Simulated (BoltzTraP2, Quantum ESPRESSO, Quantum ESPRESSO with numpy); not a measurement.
# CsH (invented, NiAs type): band edges, effective masses and transport, part 3 of 3

How do electrons and holes move in CsH (invented, NiAs type)? Find the band edges, their curvature and the transport coefficients against doping.

Quantum ESPRESSO 7.5; DFT PBEsol, scalar-relativistic, plane waves, PseudoDojo norm-conserving pseudopotentials.

So far, hole density-of-states mass at 300 K (m_e): step 8 (transport from the interpolated bands) 1.42.

## (9) BoltzTraP2

BoltzTraP2 reads the same dense bands, as an independent check.

This step: DFT PBEsol, scalar-relativistic, plane waves, PseudoDojo norm-conserving pseudopotentials; rigid bands, constant relaxation time (BoltzTraP2 26.3.1).

Command:

```sh
$ btp2 -vv -n 4 interpolate -m 5 -e -0.11 -E 0.11 x.save
$ btp2 -vv -n 4 integrate interpolation.bt2 300:1000:300
```

Elapsed: 3.2 s, on 4 threads of Arm Neoverse V2, shared host; peak memory 0.24 GiB.

Resolved: 1.6 or more steps of the interpolation mesh to the thermal or Fermi wavevector, and some 400 points in the thermal shell; interpolated between the rows of .condtens and .halltens to the stated doping; y agrees with x. Transport, by row:

```
T (K)  doping (cm^-3, + holes)  mu - E_VBM (eV)  S x (uV/K)  S z (uV/K)  sigma/tau x (1/(Ω m s))  sigma/tau z (1/(Ω m s))  kappa_e/tau x (W/(m K s))  kappa_e/tau z (W/(m K s))  R_H xyz, B along z (cm³/C)  resolved by the mesh
  300                 -1.00e21            2.314       -35.5       -34.9                  5.32e19                  3.25e19                    3.99e14                    2.43e14                    -0.00631                   yes
  300                 -3.00e20            2.145       -73.2       -66.3                  1.75e19                  1.21e19                    1.20e14                    7.81e13                     -0.0206                    no
  300                 -1.00e20            2.062      -128.1        -126                  5.93e18                  4.20e18                    3.72e13                    2.56e13                     -0.0625                    no
  300                 -3.00e19            2.009      -215.3      -215.4                  1.79e18                  1.27e18                    1.05e13                    7.12e12                       -0.21                   yes
  300                 -1.00e19            1.974      -304.2      -306.1                  6.00e17                  4.22e17                    3.41e12                    2.30e12                      -0.632                   yes
  300                 -1.00e18            1.911      -499.7      -502.6                  6.00e16                  4.20e16                    3.37e11                    2.26e11                       -6.33                   yes
  300                  1.00e18           0.0967       535.3         545                  4.08e16                  4.07e16                    2.27e11                    2.25e11                         5.8                   yes
  300                  1.00e19           0.0351       338.8       347.5                  4.08e17                  4.10e17                    2.28e12                    2.29e12                       0.578                   yes
  300                  3.00e19           0.0025         248       255.3                  1.22e18                  1.24e18                    6.93e12                    7.05e12                       0.192                   yes
  300                  1.00e20          -0.0426       156.6         162                  3.96e18                  4.14e18                    2.41e13                    2.47e13                      0.0574                    no
  300                  3.00e20          -0.1052        94.1          94                  1.12e19                  1.20e19                    7.36e13                    7.73e13                      0.0191                    no
  300                  1.00e21          -0.2165        51.7        49.6                  3.13e19                  3.30e19                    2.22e14                    2.36e14                      0.0059                   yes
  600                 -1.00e21            2.305       -68.4       -73.2                  5.35e19                  3.33e19                    7.33e14                    4.98e14                     -0.0062                   yes
  600                 -3.00e20            2.128      -129.1      -121.2                  1.72e19                  1.14e19                    2.15e14                    1.42e14                     -0.0206                   yes
  600                 -1.00e20            2.031      -205.9      -199.3                  5.83e18                  4.00e18                    6.89e13                    4.51e13                     -0.0622                   yes
  600                 -3.00e19            1.954      -302.5      -296.9                  1.76e18                  1.22e18                    2.01e13                    1.32e13                      -0.208                   yes
  600                 -1.00e19            1.892        -395      -389.9                  5.88e17                  4.06e17                    6.66e12                    4.34e12                      -0.625                   yes
  600                 -1.00e18            1.771      -592.4      -587.5                  5.88e16                  4.07e16                    6.62e11                    4.31e11                       -6.25                   yes
  600                  1.00e18           0.2517       633.9         638                  3.69e16                  3.87e16                    4.08e11                    4.36e11                        5.85                   yes
  600                  1.00e19           0.1315       436.2       440.2                  3.68e17                  3.86e17                    4.09e12                    4.38e12                       0.585                   yes
  600                  3.00e19           0.0722       343.2       346.9                  1.10e18                  1.16e18                    1.23e13                    1.32e13                       0.195                   yes
  600                  1.00e20           0.0014         245       247.9                  3.59e18                  3.80e18                    4.09e13                    4.46e13                      0.0585                   yes
  600                  3.00e20          -0.0775       164.6       166.3                  1.02e19                  1.09e19                    1.21e14                    1.36e14                      0.0196                   yes
  600                  1.00e21          -0.1983        95.8       101.5                  2.94e19                  3.15e19                    3.62e14                    4.40e14                     0.00596                   yes
  900                 -1.00e21            2.291       -98.9      -106.4                  5.26e19                  3.39e19                    1.02e15                    7.15e14                     -0.0062                   yes
  900                 -3.00e20            2.101      -173.1        -170                  1.68e19                  1.10e19                    3.01e14                    2.11e14                     -0.0207                   yes
  900                 -1.00e20            1.983      -257.1      -252.2                  5.68e18                  3.79e18                    9.83e13                    6.78e13                     -0.0621                   yes
  900                 -3.00e19            1.877      -356.7      -351.6                  1.72e18                  1.15e18                    2.92e13                    2.00e13                      -0.207                   yes
  900                 -1.00e19            1.789      -450.2      -445.1                  5.72e17                  3.86e17                    9.68e12                    6.63e12                      -0.622                   yes
  900                 -1.00e18            1.609        -648      -642.9                  5.73e16                  3.86e16                    9.64e11                    6.59e11                       -6.23                   yes
  900                  1.00e18           0.4347       693.9       703.6                  3.21e16                  3.46e16                    4.73e11                    6.14e11                        6.06                   yes
  900                  1.00e19           0.2554       495.9       505.7                  3.20e17                  3.46e17                    4.73e12                    6.15e12                       0.606                   yes
  900                  3.00e19           0.1685       402.1       411.9                  9.56e17                  1.03e18                    1.42e13                    1.85e13                       0.202                   yes
  900                  1.00e20           0.0695       301.3       311.4                  3.14e18                  3.40e18                    4.66e13                    6.15e13                      0.0607                   yes
  900                  3.00e20          -0.0308       214.2       225.6                  9.01e18                  9.85e18                    1.35e14                    1.83e14                      0.0203                   yes
  900                  1.00e21          -0.1671       130.3       148.3                  2.63e19                  2.95e19                    3.92e14                    5.75e14                     0.00614                   yes
```

Where its mesh resolves the carriers it lies within 3 µV/K of the own sums, in the mean over directions.

## (10) Summary of results

* gap: 2.000 eV, direct
* valence-band maximum: M
* conduction-band minimum: M
* electron masses (mₑ): 0.377, 0.518, 0.663
* electron valleys: 3
* hole masses (mₑ): 0.487, 0.623, 0.883
* hole valleys: 3
* Seebeck coefficient at 300 K, n-type 1e19 cm⁻³ (x, y, z): -305, -305, -311 µV/K
* Seebeck coefficient at 300 K, p-type 1e19 cm⁻³ (x, y, z): 339, 339, 345 µV/K

In words: CsH (invented, NiAs type) has a direct gap of 2.00 eV at this level, from M to M, with conductivity masses of 0.49 mₑ (from the curvature) for electrons and 0.63 mₑ for holes. The conduction valley is anisotropic: its heaviest mass is 1.8 times its lightest. At 1e20 cm⁻³ and 300 K the power factor over τ is about equal for electrons and holes. BoltzTraP2 and the finer own interpolation differ by 0 µV/K in the median over 32 shared points, 3 at most. Between 1e17 and 1e18 cm⁻³ the Seebeck coefficient of holes falls by 198 µV/K, the (k/e) ln 10 = 198 µV/K a decade of a non-degenerate gas. The Lorenz number goes from 1.84 there (1.86 for one parabolic band at constant τ) to 2.35 at 1e21 cm⁻³, near the degenerate limit of 2.44, in 1e-8 V²/K². Semilocal functionals usually give gaps that are too small, and light masses that are too light along with them. Spin–orbit coupling is left out, which can shift and split bands of the heavier elements. The structure was built on a prototype and is not known to exist; its stability against other structures was not tested.

[Launcher and loader lines and one remark on files are left out of these logs.]

[Logs are printed without paths, hosts, clocks, repeated set-up lines and the standing remarks that a program may print on its own settings, such as how far it seeks lower states.]

[Hosts, paths, dates, database ids (printed as entryN), source tags and the programs' standing remarks are cut or masked in the printed files.]
